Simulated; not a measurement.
Consider Ta(110).

The structure is that after relaxation.

The cell holds 4 atoms: 4 Ta. Its edges and angles: a = 2.867 Å, b = 2.867 Å, c = 25.022 Å, α = 90.0°, β = 90.0°, γ = 70.5°. Vacuum lies along c.

```xyz
4
Lattice="2.3405 -1.6550 0.0000 2.3405 1.6550 0.0000 0.0000 0.0000 25.0216" Properties=species:S:1:pos:R:3
Ta    0.0000    0.0000    9.0000
Ta    2.3405    0.0000   11.3405
Ta    0.0000    0.0000   13.6834
Ta    2.3405    0.0000   15.9328
```

Level of theory: plane-wave DFT, PBE, built-in PAW. Run with cutoff 420 eV, 12×12×1 k-mesh, smearing width 0.1 eV, metal Ta, face 110, adsorbate F, site hollow, 4 layers, coverage 0. Values taken over the cell's volume include its vacuum.

Running mean over 2.341 Å of the planar mean; the ramp of the sawtooth is left out.

**Question.** Predict the electron's electrostatic potential energy less the Fermi level against z.

In the vacuum the potential turns flat, and its height over the Fermi level, 4.82 eV, is the work function of the face beside that plateau.

Electron's electrostatic potential energy less the Fermi level against z:

```csv
z (Å),electron's electrostatic potential energy less the Fermi level (eV)
3.5,4.82
4.0,4.82
4.5,4.81
5.0,4.80
5.5,4.76
6.0,4.62
6.5,4.21
7.0,2.96
7.5,-0.234
8.0,-5.19
8.5,-8.90
9.0,-10.1
9.5,-10.1
10.0,-10.0
10.5,-10.00
11.0,-9.98
11.5,-9.97
12.0,-9.96
12.5,-9.95
13.0,-9.96
13.5,-10.0
14.0,-10.3
14.5,-10.7
15.0,-10.9
15.5,-10.5
16.0,-10.1
16.5,-8.57
17.0,-4.55
17.5,0.305
18.0,3.18
18.5,4.25
19.0,4.60
19.5,4.72
20.0,4.75
20.5,4.76
21.0,4.77
21.5,4.77
```

Wall times in the study that this comes from, which may hold more runs than are used here (PBE, cutoff 420 eV), all on 4 threads of Arm Neoverse V1, shared host:

| run | formula | atoms | k-mesh | wall time |
| --- | --- | --- | --- | --- |
| relaxation of atoms | Ta | 4 | 12×12×1 | 19 s |
| relaxation of atoms and DOS | Ta16F | 17 | 6×6×1 | 5.1 min |
| relaxation of atoms | Ta4F | 5 | 12×12×1 | 39 s |

[Logs are printed without paths, hosts, clocks, repeated set-up lines and the standing remarks that a program may print on its own settings, such as how far it seeks lower states.]

[Hosts, paths, dates, database ids (printed as entryN), source tags and the programs' standing remarks are cut or masked in the printed files.]

[Maps of the electrostatic potential energy from the program leave out the sawtooth potential of an applied field or a dipole correction, so their vacuum need not be flat; planar profiles and work functions include it.]
